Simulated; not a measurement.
# Slab bands of 3 layers of Tl on Ag(111), part 2 of 3

Aim: the slab bands of 3 layers of Tl on Ag(111), with their weight on the outer layers.

Plane-wave DFT, PBE, built-in PAW (the session's first sound run).

So far, work function, upper face (eV): step 2 (relaxing the slab) 3.49.

### 3. Bands and layer weights

Projections on the atoms tell how each level spreads over the atomic layers. In a slab this thin or layered, weight on the outer layers doesn't make a level a surface state.

Input file input.yaml:

```yaml
crystal:
  lattice:
    - [2.8920667351, 0.0, 0.0]
    - [1.4460333675, 2.504603262, 0.0]
    - [0.0, 0.0, 41.6136260099]
  atoms:
    - { symbol: Ag, position: [0.6666666667, 0.6666666667, 0.2137171477] }
    - { symbol: Ag, position: [0.0, 0.0, 0.2718256374] }
    - { symbol: Ag, position: [0.3333333333, 0.3333333333, 0.3297651879] }
    - { symbol: Ag, position: [0.6666666667, 0.6666666667, 0.3865101253] }
    - { symbol: Ag, position: [0.0, 0.0, 0.4432550626] }
    - { symbol: Ag, position: [0.3333333333, 0.3333333333, 0.5] }
    - { symbol: Ag, position: [0.6666666667, 0.6666666667, 0.5581356699] }
    - { symbol: Ag, position: [0.0, 0.0, 0.6164188207] }
    - { symbol: Tl, position: [0.3333333333, 0.3333333333, 0.6849066057] }
    - { symbol: Tl, position: [0.6666666667, 0.6666666667, 0.7706566231] }
    - { symbol: Tl, position: [0.0, 0.0, 0.8509338629] }
kpoints:
  mp_grid: { grid: [18, 18, 1] }
  band_path:
    path: [[0, 0, 0], [0.5, 0, 0], [0.66666667, 0.33333333, 0], [0, 0, 0]]
    npoints: 24
hamiltonian:
  xc: pbe
scf:
  occupations: { method: fermi_dirac, width: 0.05 }
  convergence: { dr2_threshold: 1.0e-09 }
efield:
  axis: 3
  dipole_correction: true
  ramp_position: 0.97
  ramp_width: 0.06
output:
  fatbands: true
  dos: { projected: true, e_range: [-8, 5] }
  write_potential: true
  write_density: true
  volumetric_format: npy
  elf: true
```

Launch:

```sh
> dft run input.yaml --threads 4 --pin off --max-ram 12288MiB --backend cpu --events-out ev --progress --plain --runs-dir out
```

Numbers of over 12 decimals in the logs are rounded to 6 here.

The log of the run:

```text
[...]
Crystal: 11 atoms, lattice volume = 301.427 Å³
Basis set: ecut = 420 eV, 5887 PW (Γ)
Bands: 115, of which v1, the nominal top of the filled ones, is band 96 counted from 1 (95 counted from 0)
Symmetry: 6 space group operations
[...]
k-points: 37 of 324 (time reversal used)
[...]
SCF iter   1: F=—  HF=-95054.221244 eV  |F-HF|=—  |Δ(HF+E_count)|=         —  Δρ=2.85e-3  dr2=4.25e0  ethr=1.77e-3  p=0.034 e·Å  D=2.02e-2 V/Å  ΔV_dip=-0.84 eV  dr2_dipole=5.39e0  V_vac-E_F(+/−)=3.63/4.46 eV  ⟨swp⟩=6.5  Hψ=16245  notcnv=0  defer=186
[...]
SCF iter  10: F=-95054.181890 eV  HF=-95054.181890 eV  |F-HF|=1.16e-10  |Δ(HF+E_count)|=  7.28e-10  Δρ=3.81e-7  dr2=5.19e-10  ethr=1.00e-12  p=0.039 e·Å  D=2.36e-2 V/Å  ΔV_dip=-0.98 eV  dr2_dipole=8.70e-12  V_vac-E_F(+/−)=3.50/4.48 eV  ⟨swp⟩=12.9  Hψ=17461  notcnv=0
[...]
SCF 1 converged in 10 iterations: F = -95054.181890 eV  dr2 = 5.19e-10
[...]
NSCF: frozen V_eff on 73 k-points
efield: sawtooth ramp at fractional position 0.9700 (kept from the solve that this one continues, or follows in the run), width 0.0600; the density the first Hamiltonian is built on has a dipole p = 0.039 e·Å; the dipole correction subtracts the counter field D = 2.36e-2 V/Å, which shifts the + side's vacuum level by -0.98 eV against the − side's; the planar-averaged density in the ramp window peaks in size at 1.2e-4 e/Å³
[...]
SCF converged after 10 iterations
Free energy (F): -95054.181890 eV
[...]
Internal energy: -95054.151531 eV  (E = F + TS)
E sigma→0 (E₀):  -95054.166710 eV
Entropy (-TS):   -0.030359 eV (-2.760 meV/atom)
Fermi energy:    9.824013 eV
Dipole field:    D = 0.023609 V/Å  (p = 0.039327 e·Å, saw-weighted, corrected)
Work function:   Φ+ = 3.4954 eV (in doubt: plateau slope 1.3e-2 eV/Å)   Φ− = 4.4796 eV
[...]
--- Band table (eV; the first three rows and the last of 37) ---
  k-point 0: bands = [... 92 lower, 6.7003, 6.7003, 6.7952, 6.8128, 6.8128, 7.5379, 8.4325, 9.6128, ... 15 higher]
  k-point 1: bands = [... 92 lower, 6.5813, 6.6856, 6.7028, 6.8165, 7.0945, 7.7657, 8.6584, 9.7852, ... 15 higher]
  k-point 2: bands = [... 92 lower, 6.6043, 6.7090, 6.8267, 6.9722, 7.5189, 8.2448, 9.1562, 10.2096, ... 15 higher]
  k-point 36: bands = [... 92 lower, 10.1776, 10.5491, 10.6087, 10.8133, 13.0501, 13.0517, 13.0562, 13.2667, ... 15 higher]
```

Run time: 86 s. Hardware: 4 threads of Intel Xeon 6975P-C (Granite Rapids), shared host; peak memory 2.3 GiB.

This step gave:

```
energy at zero smearing        : -95054.1667 eV
work function, upper face      : 3.495 eV
work function, lower face      : 4.480 eV
dipole along the normal        : 0.03933 e·Å
step between the vacuum levels : -0.9842 eV
```

The density of states has structure finer than the step of the table below, so its rows give means over 0.5 eV, whole bins alone (the curve runs from -8 to 2 eV). Peaks (eV: height): -5.82: 29.0, -4.55: 37.6, -3.96: 31.6, -3.73: 31.9, -3.47: 28.1, -3.28: 29.8, -3.05: 33.8.

Density of states against energy, zero at the Fermi level; means over each step:

energy (eV), density of states (states/eV a cell) and a bar:
```
     -7.5        0.9 
     -7.0        1.4 
     -6.5        2.8 ##
     -6.0       18.3 ##################
     -5.5       22.4 ######################
     -5.0       22.5 ######################
     -4.5       29.8 ##############################
     -4.0       24.7 #########################
     -3.5       26.2 ##########################
     -3.0       23.2 #######################
     -2.5        2.8 ##
     -2.0        2.7 ##
     -1.5        2.9 ##
     -1.0        3.0 ##
     -0.5        3.3 ##
      0.0        3.6 ###
      0.5        3.6 ###
      1.0        3.4 ###
      1.5        3.7 ###
```

Projected DOS per atom over height of the atomic layer and energy from the Fermi level. Layers: Ag Ag Ag Ag Ag Ag Ag Ag Tl Tl Tl from below.

Ten even steps from '_' (0.00 states/eV) to '@' (4.18 states/eV), each cell a mean:
```
________________......
________________......
____________________..
____________________..
________________......
__________________....
______________________
______________________
______________________
______________________
------------::..______
@@%%########%%**______
@@**##****####%%______
%%************@@______
##%%%%%%%%%%%%@@______
++++**++++++++**______
**%%++++++**####______
..++**####**++==______
____........__________
______________________
______________________
______________________
```
Columns: height of the atomic layer (Å) from 8.89 to 35.4 (not evenly spaced); rows upwards: energy from the Fermi level (eV) from -7.96 to 1.95.

Shares of the projected weight; 11 atomic layers. The electronic bands at the labelled points (eV, zero at the Fermi level):

```csv
point,band 93,band 94,band 95,band 96,band 97,band 98,band 99,band 100
Γ,-3.12,-3.12,-3.03,-3.01,-3.01,-2.29,-1.39,-0.21
halfway,-2.96,-2.88,-2.13,-1.52,-0.91,0.00,0.94,1.89
M,-2.50,-0.21,0.19,0.56,0.87,1.11,1.31,1.47
halfway,-1.67,1.12,1.29,1.47,1.67,1.91,2.21,2.52
K,0.35,0.72,0.78,0.99,3.23,3.23,3.23,3.44
halfway,-2.81,-2.29,-1.55,-0.94,-0.34,0.58,1.51,2.44
Γ,-3.12,-3.12,-3.03,-3.01,-3.01,-2.29,-1.39,-0.21
```

Of the projections kept (top two layers, bottom two layers, interior), the largest for each band there; the rest of the weight can lie on other orbitals:

```csv
point,band 93,band 94,band 95,band 96,band 97,band 98,band 99,band 100
Γ,interior 0.53,interior 0.53,interior 0.49,interior 0.78,interior 0.78,interior 0.53,interior 0.58,interior 0.45
M,interior 0.56,interior 0.66,interior 0.86,interior 0.90,interior 0.85,interior 0.79,interior 0.74,interior 0.75
K,top two layers 0.55,top two layers 0.50,top two layers 0.52,top two layers 0.97,interior 0.98,interior 0.78,interior 0.91,interior 0.96
Γ,interior 0.53,interior 0.53,interior 0.49,interior 0.78,interior 0.78,interior 0.53,interior 0.58,interior 0.45
```

Surface states, by row:

```csv
point,level (eV from the Fermi level),share on the top two layers,share on the bottom two layers
Γ,0.1642,0.8821,0.003145
K,-2.656,0.9833,0
K,-2.559,0.9999,0
K,0.012,0.9728,0
K,0.9893,0.9651,0
M,-2.692,0,0.9889
M,-2.538,0.714,2.64e-4
M,1.584,0.001319,0.705
```

Electrostatic potential energy in the ca plane at fractional y = 0.000, with atoms of Ag and Tl within 0.2 Å of it. With pseudopotentials it is smooth inside the atoms' cores, unlike the true potential.

Ten even steps from '0' (-24 eV) to '9' (13 eV), each cell a mean:
```
15999999999999984000279998889999999889999850
47998889999889996312589987778999998778999973
89986578998667999767899975457999987446899997
99975458986446899999999862137999985214799998
99985468997557999888999873247999986325899998
68998789998778998534799986678999997667899985
26999999999999985100389998889999998888999961
05999999999999983000179999899999999989999850
```
Columns run along c (16.0 Å, from fractional 0.46 to 0.84 of the cell; values clipped at the 3rd and 97th percentile), rows up along a (2.9 Å). Atoms in or near the plane, at fractional coordinates: Ag at (0.62, 0.00).

ELF in the ca plane at fractional y = 0.000, with atoms of Ag and Tl within 0.2 Å of it. It is the smooth field of the valence electrons, not physical close to the nuclei.

Ten even steps from '0' (0.06) to '9' (0.83), each cell a mean:
```
62111111111111114787521112221100012222111233
41111111111111112455311122332100122332211234
11112221111221111222111233433210123343211123
11113431112332111111111234443310133444321112
11113321112332111111111234443210133443321122
21111211111221111343211123333200123333211123
52111111111111113676421122222100012222111233
63111111111111114798521112221100011221111232
```
Columns run along c (16.0 Å, from fractional 0.46 to 0.84 of the cell), rows up along a (2.9 Å). Atoms in or near the plane, at fractional coordinates: Ag at (0.62, 0.00).

Valence density in the ca plane at fractional y = 0.000, with atoms of Ag and Tl within 0.2 Å of it. It is the smooth field of the valence electrons, not physical close to the nuclei.

Ten steps, logarithmic in the rise over the least value, from '0' (0 e/Å³) to '9' (19 e/Å³), each cell a mean:
```
73111110000111125898621011110000001111000125
42111211001121113576410012221000001221100023
21113321112332111233100123332000012332100012
11123432112443101111100123432100012443100001
11123432112342111121100123332100012333100001
31112221011221112454210012221000012222100013
63111110001111114787520011111000001111000124
74111100000110125899631001110000000111000135
```
Columns run along c (16.0 Å, from fractional 0.46 to 0.84 of the cell), rows up along a (2.9 Å). Atoms in or near the plane, at fractional coordinates: Ag at (0.62, 0.00).

The work function of the upper face is 3.50 eV. The program marks this work function as in doubt.

### 4. With spin-orbit coupling

This step: plane-wave DFT, PBE, fully relativistic PAW with spin-orbit coupling.

Heavy atoms split their bands by spin-orbit coupling, so the bands are run again with fully relativistic files.

input.yaml, the sections that differ from step 3:

```yaml
hamiltonian:
  xc: pbe
  pseudopotentials: { kind: paw_fr }
magnetization:
  noncollinear: true
  spin_orbit: true
scf:
  occupations: { method: fermi_dirac, width: 0.05 }
  convergence: { dr2_threshold: 1.0e-08 }
output:
  fatbands: true
  write_potential: true
  write_density: true
  volumetric_format: npy
kpoints:
  mp_grid: { grid: [18, 18, 1] }
  band_path:
    path: [[0, 0, 0], [0.5, 0, 0], [0.66666667, 0.33333333, 0], [0, 0, 0]]
    npoints: 14
# crystal, efield: as in step 3
```

The log of the run:

```text
[...]
non-collinear run that drives no moment, with spin-orbit: no starting moment large enough to seed its density (crystal.atoms[].spin), no starting occupations that ask for one, no magnetisation constraint and no magnetic field, so the semilocal B_xc is pinned to zero
Crystal: 11 atoms, lattice volume = 301.427 Å³
Basis set: ecut = 420 eV, 5887 PW (Γ)
Bands: 230, of which v1, the nominal top of the filled ones, is band 191 counted from 1 (190 counted from 0)
Symmetry: 6 space group operations + 6 with time reversal
[...]
k-points: 37 of 324 (time reversal used)
Projection manifold: j_resolved (fully-relativistic pseudo-atomic orbitals)
[...]
SCF iter   1: F=—  HF=-95182.668770 eV  |F-HF|=—  |Δ(HF+E_count)|=         —  Δρ=4.85e-2  dr2=2.08e1  dr2_m=0.00e0 (ungated)  ethr=3.10e-3  |M|=0.00e0 ∫|m|=0.00e0 μB  |m|>n=0.0e0 m-floor=0.0e0 τ_xc=0.0e0  β_m=1.00  p=0.000 e·Å  D=5.77e-5 V/Å  ΔV_dip=-0.00 eV  dr2_dipole=1.45e1  V_vac-E_F(+/−)=4.81/4.82 eV  ⟨swp⟩=8.0  Hψ=42931  notcnv=0  defer=763
[...]
spin=Noncollinear: LDOS preconditioning applied to the charge; magnetization (m_x, m_y, m_z) channels mix plain (no charge-response kernel on spin).
SCF iter   2: F=—  HF=-95183.615714 eV  |F-HF|=—  |Δ(HF+E_count)|=   9.47e-1  Δρ=6.40e-2  dr2=1.27e1  dr2_m=0.00e0 (ungated)  ethr=3.10e-3  |M|=0.00e0 ∫|m|=0.00e0 μB  |m|>n=0.0e0 m-floor=0.0e0 τ_xc=0.0e0  β_m=0.53  p=0.030 e·Å  D=1.79e-2 V/Å  ΔV_dip=-0.74 eV  dr2_dipole=1.67e0  V_vac-E_F(+/−)=3.79/4.53 eV  ⟨swp⟩=2.3  Hψ=17430  notcnv=0  defer=1028
[...]
SCF iter  11: F=-95180.562886 eV  HF=-95180.562886 eV  |F-HF|=4.44e-9  |Δ(HF+E_count)|=   3.48e-9  Δρ=8.66e-7  dr2=5.10e-9  dr2_m=0.00e0 (ungated)  ethr=5.24e-12  |M|=0.00e0 ∫|m|=0.00e0 μB  |m|>n=0.0e0 m-floor=0.0e0 τ_xc=0.0e0  p=0.036 e·Å  D=2.16e-2 V/Å  ΔV_dip=-0.90 eV  dr2_dipole=2.99e-9  V_vac-E_F(+/−)=3.58/4.48 eV  ⟨swp⟩=14.6  Hψ=37451  notcnv=0
[...]
SCF 1 converged in 11 iterations: F = -95180.562886 eV  dr2 = 5.10e-9
[...]
SCF converged after 11 iterations
Magnetization: |M| = 0.0000 μB,  M = (+0.0000, +0.0000, +0.0000) μB
Absolute magnetization: 0.0000 μB (∫|m|)
  site 0: m = (+0.0000, +0.0000, +0.0000) μB, |m| = 0.0000 μB  (R = 1.19 Å)
  site 1: m = (+0.0000, +0.0000, +0.0000) μB, |m| = 0.0000 μB  (R = 1.19 Å)
  site 2: m = (+0.0000, +0.0000, +0.0000) μB, |m| = 0.0000 μB  (R = 1.19 Å)
  site 3: m = (+0.0000, +0.0000, +0.0000) μB, |m| = 0.0000 μB  (R = 1.19 Å)
  site 4: m = (+0.0000, +0.0000, +0.0000) μB, |m| = 0.0000 μB  (R = 1.19 Å)
  site 5: m = (+0.0000, +0.0000, +0.0000) μB, |m| = 0.0000 μB  (R = 1.19 Å)
  site 6: m = (+0.0000, +0.0000, +0.0000) μB, |m| = 0.0000 μB  (R = 1.19 Å)
  site 7: m = (+0.0000, +0.0000, +0.0000) μB, |m| = 0.0000 μB  (R = 1.19 Å)
  site 8: m = (+0.0000, +0.0000, +0.0000) μB, |m| = 0.0000 μB  (R = 1.19 Å)
  site 9: m = (+0.0000, +0.0000, +0.0000) μB, |m| = 0.0000 μB  (R = 1.19 Å)
  site 10: m = (+0.0000, +0.0000, +0.0000) μB, |m| = 0.0000 μB  (R = 1.19 Å)
Free energy (F): -95180.562886 eV
[...]
Internal energy: -95180.531574 eV  (E = F + TS)
E sigma→0 (E₀):  -95180.547230 eV
Entropy (-TS):   -0.031312 eV (-2.847 meV/atom)
Fermi energy:    9.766585 eV
Dipole field:    D = 0.021634 V/Å  (p = 0.036038 e·Å, saw-weighted, corrected)
Work function:   Φ+ = 3.5834 eV (in doubt: plateau slope 1.2e-2 eV/Å)   Φ− = 4.4853 eV
[...]
--- Band table (eV; the first three rows and the last of 37) ---
  k-point 0: bands = [... 187 lower, 6.6581, 6.7828, 6.7828, 6.8170, 6.8170, 6.8868, 6.8868, 7.5276, ... 35 higher]
  k-point 1: bands = [... 187 lower, 6.6612, 6.7307, 6.7329, 6.8225, 6.8231, 7.0981, 7.1005, 7.7445, ... 35 higher]
  k-point 2: bands = [... 187 lower, 6.6960, 6.7980, 6.7989, 6.9810, 6.9859, 7.5103, 7.5141, 8.2181, ... 35 higher]
  k-point 36: bands = [... 187 lower, 10.8934, 10.9020, 10.9055, 11.0054, 11.1006, 12.9877, 12.9888, 12.9895, ... 35 higher]
```

The job ended after 7.9 min (4 threads; peak memory 7.5 GiB).

This step gave:

* energy at zero smearing: -95180.5472 eV
* work function, upper face: 3.583 eV
* work function, lower face: 4.485 eV
* dipole along the normal: 0.03604 e·Å
* step between the vacuum levels: -0.9019 eV

Shares of the projected weight; 11 atomic layers. Electronic bands along the path, in eV, zero at the Fermi level:

```csv
point,band 187,band 188,band 189,band 190,band 191,band 192,band 193,band 194
Γ,-3.11,-3.11,-2.98,-2.98,-2.95,-2.95,-2.88,-2.88
halfway,-2.83,-2.83,-2.09,-2.09,-1.46,-1.45,-0.87,-0.86
M,-0.22,-0.22,0.19,0.19,0.57,0.57,0.88,0.88
halfway,1.11,1.11,1.29,1.29,1.47,1.47,1.68,1.68
K,1.03,1.13,1.14,1.14,1.24,1.33,3.22,3.22
halfway,-2.27,-2.25,-1.52,-1.51,-0.88,-0.87,-0.30,-0.30
Γ,-3.11,-3.11,-2.98,-2.98,-2.95,-2.95,-2.88,-2.88
```

Of the projections kept (top two layers, bottom two layers, interior), the largest for each band there; the rest of the weight can lie on other orbitals:

```csv
point,band 187,band 188,band 189,band 190,band 191,band 192,band 193,band 194
Γ,interior 0.78,interior 0.78,interior 0.53,interior 0.53,interior 0.48,interior 0.48,interior 0.76,interior 0.76
M,interior 0.65,interior 0.65,interior 0.86,interior 0.86,interior 0.90,interior 0.90,interior 0.85,interior 0.85
K,interior 0.93,top two layers 0.97,top two layers 0.92,interior 0.91,top two layers 0.94,top two layers 0.99,interior 0.81,interior 0.96
Γ,interior 0.78,interior 0.78,interior 0.53,interior 0.53,interior 0.48,interior 0.48,interior 0.76,interior 0.76
```

Surface states, by row:

```csv
point,level (eV from the Fermi level),share on the top two layers,share on the bottom two layers
Γ,0.2354,0.8833,0.00145
Γ,0.2354,0.8833,0.00145
K,-2.419,0.9852,0
K,-2.408,0.9777,0
K,-2.34,0.9998,0
K,-2.319,0.9998,0
K,-0.1688,0.9501,0
K,-0.1359,0.9924,0
K,-0.0786,0.913,0
K,0.047,0.9738,0
K,1.127,0.9734,0
K,1.135,0.924,0
K,1.239,0.9383,0
K,1.334,0.9878,0
M,1.568,9.53e-4,0.7098
M,1.568,9.53e-4,0.7098
```

The work function of the upper face is 3.58 eV. The program marks this work function as in doubt.

(Part 2 of 3 ends here.)

[Logs are printed without paths, hosts, clocks, repeated set-up lines and the standing remarks that a program may print on its own settings, such as how far it seeks lower states.]

[Hosts, paths, dates, database ids (printed as entryN), source tags and the programs' standing remarks are cut or masked in the printed files.]

[Maps of the electrostatic potential energy from the program leave out the sawtooth potential of an applied field or a dipole correction, so their vacuum need not be flat; planar profiles and work functions include it.]

[The density of states shown here was stored with 400 of the rows of the run's finer table, so its peaks can read low, often by over a quarter, or be missed, and its means over a window can be off by a tenth or more.]
